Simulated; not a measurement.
# Simulated STM of Ni(111)-(2x1)-S, fcc site, part 2 of 2

Aim: Tersoff-Hamann images and vacuum spectra of Ni(111)-(2x1)-S, fcc site.

Plane-wave DFT, PBE, built-in PAW (the session's first sound run).

So far, work function, upper face (eV): step 2 (relaxing the slab) 4.92; step 3 (images and spectra) 4.92.

## (4) Another functional: hamiltonian.xc = "rpbe"

This step: plane-wave DFT, RPBE, built-in PAW; Tersoff-Hamann images, but for the change named below.

The geometry is kept and the functional is RPBE; other changes against the main runs: but for the change named below files.

Contents of input.yaml:

```yaml
crystal:
  lattice:
    - [4.9780317395, 0.0, 0.0]
    - [1.2445079349, 2.1555509736, 0.0]
    - [0.0, 0.0, 24.9376874782]
  atoms:
    - { symbol: Ni, position: [0.0, 0.0, 0.3408495678], spin: 0.7 }
    - { symbol: Ni, position: [0.5, 0.0, 0.3408495678], spin: 0.7 }
    - { symbol: Ni, position: [0.16666667, 0.33333333, 0.4223436097], spin: 0.7 }
    - { symbol: Ni, position: [0.66666667, 0.33333333, 0.4223436097], spin: 0.7 }
    - { symbol: Ni, position: [0.3322869174, 0.6679926532, 0.5031851767], spin: 0.7 }
    - { symbol: Ni, position: [0.8331051345, 0.6673556216, 0.5041915312], spin: 0.7 }
    - { symbol: Ni, position: [-0.00968565, 0.0099595301, 0.5874587859], spin: 0.7 }
    - { symbol: Ni, position: [0.5047508369, -0.0045434209, 0.5846415937], spin: 0.7 }
    - { symbol: S, position: [0.190613658, 0.309686552, 0.6518931768] }
magnetization:
  spin_polarized: true
kpoints:
  mp_grid: { grid: [18, 30, 1] }
hamiltonian:
  xc: rpbe
scf:
  occupations: { method: fermi_dirac, width: 0.05 }
  convergence: { dr2_threshold: 1.0e-09 }
  n_extra_bands: 20
efield:
  axis: 3
  dipole_correction: true
  ramp_position: 0.97
  ramp_width: 0.06
output:
  band_densities: [{ e_range: [-0.4, 0] }, { e_range: [0, 0.4] }]
  write_potential: true
  write_density: true
  volumetric_format: npy
```

The run is started by

```console
$ dft run input.yaml --threads 4 --pin off --max-ram 12288MiB --backend cpu --events-out ev --progress --plain --runs-dir out
```

Elapsed: 19 min, on 4 threads of Arm Neoverse V1, shared host; peak memory 11 GiB; 72 min of CPU time.

This step gave:

* energy at zero smearing: -47662.1697 eV
* total moment: 4.818 μB
* work function, upper face: 4.846 eV
* work function, lower face: 4.873 eV
* dipole along the normal: 0.001621 e·Å
* decay constant at -0.4 V: 1.297 Å⁻¹
* decay constant at +0.4 V: 1.249 Å⁻¹
* step between the vacuum levels: -0.02734 eV

Tip height over the top atom over a1 and a2. Constant current at the density 1.827e-05 e/Å^3, sample bias -0.4 V.

Values in Å, 12 rows by 16 columns, each cell a mean:
```
3.05 3.08 3.11 3.11 3.10 3.08 3.04 2.99 2.93 2.86 2.81 2.79 2.82 2.88 2.94 3.00
3.06 3.09 3.10 3.11 3.10 3.07 3.04 2.99 2.92 2.86 2.81 2.80 2.83 2.89 2.96 3.01
3.07 3.10 3.11 3.11 3.09 3.07 3.03 2.98 2.91 2.85 2.80 2.80 2.84 2.91 2.98 3.03
3.09 3.11 3.12 3.11 3.10 3.07 3.02 2.97 2.90 2.83 2.79 2.79 2.84 2.91 2.99 3.04
3.10 3.12 3.13 3.12 3.10 3.07 3.02 2.96 2.89 2.82 2.77 2.77 2.82 2.91 2.99 3.05
3.10 3.13 3.13 3.13 3.11 3.07 3.03 2.96 2.88 2.81 2.75 2.75 2.81 2.89 2.98 3.05
3.10 3.13 3.14 3.13 3.11 3.08 3.03 2.97 2.88 2.80 2.74 2.73 2.78 2.87 2.97 3.04
3.09 3.13 3.14 3.14 3.12 3.09 3.04 2.98 2.89 2.81 2.74 2.72 2.77 2.85 2.95 3.03
3.08 3.12 3.14 3.14 3.12 3.09 3.05 2.99 2.90 2.82 2.75 2.72 2.76 2.84 2.93 3.01
3.07 3.11 3.13 3.13 3.12 3.09 3.05 2.99 2.91 2.83 2.76 2.73 2.76 2.83 2.92 3.00
3.05 3.10 3.12 3.13 3.12 3.09 3.05 3.00 2.92 2.85 2.78 2.75 2.78 2.84 2.91 2.99
3.05 3.09 3.11 3.12 3.11 3.09 3.05 3.00 2.93 2.86 2.80 2.77 2.80 2.85 2.92 2.99
```
Columns: a1 from 0 to 0.944; rows upwards: a2 from 0 to 0.944.

Tip height over the top atom over a1 and a2. Constant current at the density 2.094e-05 e/Å^3, sample bias -0.4 V, tip polarisation 0.4 along the up spin.

Ten even steps from '0' (2.71 Å) to '9' (3.14 Å):
```
789998876532123456
788998876532123467
889998876532223567
889988776432123567
899998765432123567
899998765431123568
999998765421123568
999998765421013568
999998865421013568
999998875420002468
999999875420002467
899999876420001467
899999876421001357
899999876431001357
899999876531001356
789999876531001356
789999876532112356
789998876532112456
```
Columns: a1 from 0 to 0.944; rows upwards: a2 from 0 to 0.944.

Tip height over the top atom over a1 and a2. Constant current at the density 2.557e-05 e/Å^3, sample bias +0.4 V.

Ten even steps from '0' (2.66 Å) to '9' (3.18 Å):
```
778888876532112356
778888876532123456
788888776432123456
788888765432123467
888888765432123567
889888765421123567
899988765421113567
899998765321013467
899998765321012467
899998865320002467
899999875420002357
899999875420001357
899999876421001356
789999876421001246
789999876431001246
789999876531001245
788999876532112345
678898876532112345
```
Columns: a1 from 0 to 0.944; rows upwards: a2 from 0 to 0.944.

Tip height over the top atom over a1 and a2. Constant current at the density 2.489e-05 e/Å^3, sample bias +0.4 V, tip polarisation 0.4 along the up spin.

Ten even steps from '_' (2.60 Å) to '@' (3.20 Å):
```
**##%%%%%%%%%%##**++--::..::::==++**
####%%%%%%%%####**++--::::::--==++**
####%%%%%%%%####**==--::::::--==++**
##%%%%%%%%%%##**++==--::::::--++**##
%%%%%%%%%%%%##**++==--::..::--++**##
%%%%@@%%%%%%##**++==--::..::--++**##
%%@@@@@@%%%%##**++==::....::--++**##
%%@@@@@@@@%%##**++--::......--++**##
%%@@@@@@@@%%##**++--::..__..::==**##
%%@@@@@@@@%%##**++--::______::==**##
%%@@@@@@@@@@%%##++==::______::==++##
%%@@@@@@@@@@%%##++==::______..--++##
%%@@@@@@@@@@%%##**==::..____..--++**
##%%@@@@@@@@%%##**==--..____..::==**
##%%@@@@@@@@%%##**==--..____..::==**
##%%%%@@@@@@%%##**++--::..__..::==++
**##%%@@@@@@%%##**++--::....::--==++
**##%%%%@@%%%%##**++--::....::--==++
```
Columns: a1 from 0 to 0.944; rows upwards: a2 from 0 to 0.944.

Site moment by atom:

```
atom  site moment (μB)
 Ni1             0.718
 Ni2             0.746
 Ni3             0.731
 Ni4             0.725
 Ni5             0.706
 Ni6             0.585
 Ni7             0.366
 Ni8             0.488
  S9             0.043
```

The work function comes to 4.85 eV, -0.08 eV from the first level.

## (5) Another functional: hamiltonian.xc = "lda"

This step: plane-wave DFT, LDA, built-in PAW; Tersoff-Hamann images, but for the change named below.

The geometry is kept and the functional is LDA; other changes against the main runs: but for the change named below files.

input.yaml, as its differences from that of step 4:

```diff
@@ -20,3 +20,3 @@
 hamiltonian:
-  xc: rpbe
+  xc: lda
 scf:
```

Run time: 21 min. Hardware: 4 threads; peak memory 12 GiB.

This step gave:

```
energy at zero smearing        : -47054.4698 eV
total moment                   : 4.325 μB
work function, upper face      : 5.124 eV
work function, lower face      : 5.446 eV
dipole along the normal        : 0.01908 e·Å
decay constant at -0.4 V       : 1.322 Å⁻¹
decay constant at +0.4 V       : 1.299 Å⁻¹
step between the vacuum levels : -0.3218 eV
```

Tip height over the top atom over a1 and a2. Constant current at the density 1.667e-05 e/Å^3, sample bias -0.4 V.

Values in Å, 12 rows by 16 columns, each cell a mean:
```
3.04 3.07 3.09 3.10 3.09 3.07 3.04 3.00 2.94 2.88 2.84 2.82 2.85 2.89 2.95 3.00
3.05 3.08 3.09 3.09 3.09 3.07 3.04 3.00 2.94 2.88 2.84 2.83 2.86 2.91 2.96 3.01
3.06 3.08 3.09 3.09 3.08 3.06 3.03 2.99 2.93 2.88 2.83 2.83 2.86 2.92 2.98 3.02
3.07 3.09 3.10 3.10 3.08 3.06 3.03 2.98 2.92 2.87 2.83 2.82 2.86 2.92 2.98 3.03
3.08 3.10 3.11 3.10 3.09 3.06 3.03 2.98 2.91 2.86 2.81 2.81 2.85 2.92 2.98 3.04
3.09 3.11 3.11 3.11 3.09 3.07 3.03 2.98 2.91 2.85 2.80 2.80 2.84 2.91 2.98 3.04
3.08 3.11 3.12 3.11 3.10 3.07 3.03 2.98 2.91 2.85 2.79 2.78 2.82 2.89 2.97 3.03
3.08 3.11 3.12 3.12 3.10 3.08 3.04 2.99 2.92 2.85 2.79 2.77 2.81 2.88 2.95 3.02
3.07 3.10 3.12 3.12 3.10 3.08 3.05 3.00 2.93 2.86 2.80 2.77 2.80 2.86 2.94 3.01
3.06 3.09 3.11 3.11 3.10 3.08 3.05 3.00 2.93 2.86 2.81 2.78 2.80 2.86 2.93 3.00
3.05 3.08 3.10 3.11 3.10 3.08 3.05 3.01 2.94 2.88 2.82 2.80 2.81 2.87 2.93 2.99
3.04 3.08 3.10 3.10 3.10 3.08 3.05 3.00 2.94 2.88 2.83 2.81 2.83 2.88 2.93 2.99
```
Columns: a1 from 0 to 0.944; rows upwards: a2 from 0 to 0.944.

Tip height over the top atom over a1 and a2. Constant current at the density 1.873e-05 e/Å^3, sample bias -0.4 V, tip polarisation 0.4 along the up spin.

Ten even steps from '_' (2.77 Å) to '@' (3.12 Å):
```
##%%@@@@@@%%%%##**++--::....::==++**
##%%%%@@@@%%%%##**++--::....::==++##
%%%%@@@@@@%%%%##**++--::..::--==**##
%%%%@@@@@@%%%%##**==--::..::--==**##
%%@@@@@@@@%%####++==--::..::--++**##
%%@@@@@@@@%%####++==--......--++**##
%%@@@@@@@@%%####++==::......--++**%%
@@@@@@@@@@%%%%##++==::..__..--==**%%
@@@@@@@@@@%%%%##++==::..__..::==**%%
@@@@@@@@@@@@%%##++==::______::==**##
%%@@@@@@@@@@%%##++==::______::==**##
%%@@@@@@@@@@%%##**==::______..--++##
%%@@@@@@@@@@%%##**==::..____..--++##
%%@@@@@@@@@@%%##**==::..____..--++##
%%@@@@@@@@@@%%##**++--..____..--++**
##%%@@@@@@@@%%##**++--..____..--++**
##%%@@@@@@@@%%##**++--::....::--++**
##%%@@@@@@@@%%##**++--::....::--++**
```
Columns: a1 from 0 to 0.944; rows upwards: a2 from 0 to 0.944.

Tip height over the top atom over a1 and a2. Constant current at the density 2.627e-05 e/Å^3, sample bias +0.4 V.

Ten even steps from '0' (2.66 Å) to '9' (3.17 Å):
```
788898876532112456
788888876432123456
788888776432123467
888888765432123567
889988765432123567
899988765421123567
899998765321113567
899998765321013567
899998765320012467
899998865320002467
899999875320002467
899999875420001357
899999876420001357
899999876421001356
789999876431001346
789999876431001346
789999876532112346
788998876532112356
```
Columns: a1 from 0 to 0.944; rows upwards: a2 from 0 to 0.944.

Tip height over the top atom over a1 and a2. Constant current at the density 2.544e-05 e/Å^3, sample bias +0.4 V, tip polarisation 0.4 along the up spin.

Values in Å, 12 rows by 16 columns, each cell a mean:
```
3.04 3.08 3.11 3.12 3.12 3.09 3.05 2.99 2.90 2.82 2.75 2.74 2.77 2.84 2.92 2.98
3.06 3.09 3.11 3.12 3.11 3.08 3.03 2.97 2.89 2.81 2.75 2.75 2.79 2.87 2.94 3.01
3.08 3.11 3.12 3.12 3.10 3.07 3.02 2.95 2.87 2.80 2.74 2.75 2.80 2.89 2.97 3.04
3.11 3.13 3.14 3.13 3.10 3.06 3.01 2.94 2.85 2.78 2.73 2.73 2.80 2.89 2.98 3.05
3.12 3.15 3.16 3.14 3.11 3.07 3.01 2.93 2.83 2.75 2.70 2.71 2.78 2.89 2.99 3.07
3.13 3.16 3.17 3.16 3.13 3.08 3.01 2.93 2.83 2.73 2.67 2.68 2.76 2.87 2.98 3.06
3.13 3.17 3.18 3.18 3.15 3.10 3.03 2.94 2.83 2.73 2.65 2.65 2.72 2.83 2.95 3.05
3.12 3.16 3.18 3.18 3.16 3.11 3.04 2.96 2.84 2.73 2.65 2.63 2.69 2.80 2.93 3.03
3.09 3.15 3.18 3.18 3.16 3.12 3.06 2.98 2.86 2.75 2.66 2.63 2.67 2.78 2.89 3.00
3.07 3.13 3.16 3.17 3.16 3.12 3.07 2.99 2.88 2.77 2.68 2.65 2.68 2.77 2.87 2.98
3.05 3.11 3.14 3.16 3.15 3.12 3.07 3.00 2.90 2.80 2.71 2.68 2.71 2.78 2.87 2.96
3.04 3.09 3.13 3.14 3.14 3.11 3.06 3.00 2.90 2.81 2.74 2.71 2.74 2.81 2.89 2.96
```
Columns: a1 from 0 to 0.944; rows upwards: a2 from 0 to 0.944.

Site moment by atom:

```
atom  site moment (μB)
 Ni1             0.672
 Ni2             0.701
 Ni3             0.693
 Ni4             0.681
 Ni5             0.635
 Ni6             0.500
 Ni7             0.257
 Ni8             0.351
  S9             0.024
```

The work function comes to 5.12 eV, +0.20 eV from the first level.

## (6) The same run with other settings

This step: plane-wave DFT, PBE, built-in PAW; Tersoff-Hamann images.

A run with a changed input: it repeats the earlier run that gave the images with kpoints.mp_grid.grid from [18, 30, 1] to [4, 7, 1]; its output block differs too.

input.yaml, as its differences from that of step 5:

```diff
@@ -18,5 +18,5 @@
 kpoints:
-  mp_grid: { grid: [18, 30, 1] }
+  mp_grid: { grid: [4, 7, 1] }
 hamiltonian:
-  xc: lda
+  xc: pbe
 scf:
```

It took 57 s on 4 threads; peak memory 1.3 GiB; 3.7 min of CPU time.

```
                                                   quantity  this run  earlier run  difference
                             work function, upper face (eV)     4.994        4.921       0.072
                             work function, lower face (eV)     5.128        5.055       0.074
                              dipole along the normal (e·Å)  0.007972     0.007891      8.1e-5
                                          total moment (μB)     5.308        4.715        0.59
                             decay constant at -0.4 V (Å⁻¹)     1.279        1.307      -0.028
               corrugation at -0.4 V, setpoint from 3 Å (Å)    0.4196       0.4066       0.013
corrugation at -0.4 V, setpoint from 3 Å, polarised tip (Å)    0.4249       0.3990       0.026
                             decay constant at +0.4 V (Å⁻¹)     1.283        1.262       0.021
               corrugation at +0.4 V, setpoint from 3 Å (Å)    0.4695       0.5289      -0.059
```

What moves beyond 0.01 in its unit (for the dipole 0.5 % and 5e-5 e·Å, for corrugations under 0.1 Å a tenth of their size): total moment (+0.593 μB), work function, lower face (+0.0735 eV), work function, upper face (+0.0722 eV), corrugation at +0.4 V, setpoint from 3 Å (-0.0594 Å) and decay constant at -0.4 V (-0.0282 Å⁻¹), among others.

The change shows in the results, which are not taken further.

## (7) A changed input

Another changed input: it repeats the earlier run that gave the images with kpoints.mp_grid.grid from [18, 30, 1] to [27, 45, 1], scf.occupations.method from fermi_dirac to methfessel_paxton and scf.occupations.width from 0.05 to 0.3; its output block differs too.

input.yaml, as its differences from that of step 6:

```diff
@@ -18,3 +18,3 @@
 kpoints:
-  mp_grid: { grid: [4, 7, 1] }
+  mp_grid: { grid: [27, 45, 1] }
 hamiltonian:
@@ -22,3 +22,3 @@
 scf:
-  occupations: { method: fermi_dirac, width: 0.05 }
+  occupations: { method: methfessel_paxton, width: 0.3 }
   convergence: { dr2_threshold: 1.0e-09 }
```

It took 2.8 s on 4 threads; peak memory 0.35 GiB.

The program refused the input before any cycle.

## (8) Summary of results

| Quantity | Value |
| --- | --- |
| work function | 4.92 eV |
| filled states, sample bias -0.05 V, setpoint the mean density at 3 Å | corrugation 0.49 Å, highest over S |
| filled states, sample bias -0.05 V, setpoint the mean density at 4.5 Å | corrugation 0.20 Å, highest over S |
| filled states, sample bias -0.4 V, setpoint the mean density at 3 Å | corrugation 0.41 Å, highest over S |
| filled states, sample bias -0.4 V, setpoint the mean density at 4.5 Å | corrugation 0.16 Å, highest over S |
| filled states, sample bias -1.2 V, setpoint the mean density at 3 Å | corrugation 0.54 Å, highest over S |
| filled states, sample bias -1.2 V, setpoint the mean density at 4.5 Å | corrugation 0.24 Å, highest over S |
| empty states, sample bias +0.05 V, setpoint the mean density at 3 Å | corrugation 0.52 Å, highest over S |
| empty states, sample bias +0.05 V, setpoint the mean density at 4.5 Å | corrugation 0.22 Å, highest over S |
| empty states, sample bias +0.4 V, setpoint the mean density at 3 Å | corrugation 0.53 Å, highest over S |
| empty states, sample bias +0.4 V, setpoint the mean density at 4.5 Å | corrugation 0.23 Å, highest over S |
| empty states, sample bias +1.2 V, setpoint the mean density at 3 Å | corrugation 0.61 Å, highest over S |
| empty states, sample bias +1.2 V, setpoint the mean density at 4.5 Å | corrugation 0.27 Å, highest over S |

What this shows: The bright spots lie over S in the filled states and over S in the empty states, with corrugations from 0.16 to 0.61 Å. Between 3 and 5 Å the density falls as exp(−2κz) with κ from 1.23 to 1.33 Å⁻¹, so the current drops by a factor of 12 to 14 per ångström. A spin-polarised tip changes the corrugation; over all biases run the largest change is from 0.53 to 0.61 Å. Windows of 0.1 eV or less hold few states of the mesh, so their images are sensitive to sampling. The Tersoff-Hamann model takes an s-wave tip and leaves out forces between tip and sample. The in-plane cell was held at the value typed in, not relaxed. The magnetic order is the one reached from the typed start; other orders were not compared.

[Logs are printed without paths, hosts, clocks, repeated set-up lines and the standing remarks that a program may print on its own settings, such as how far it seeks lower states.]

[Hosts, paths, dates, database ids (printed as entryN), source tags and the programs' standing remarks are cut or masked in the printed files.]
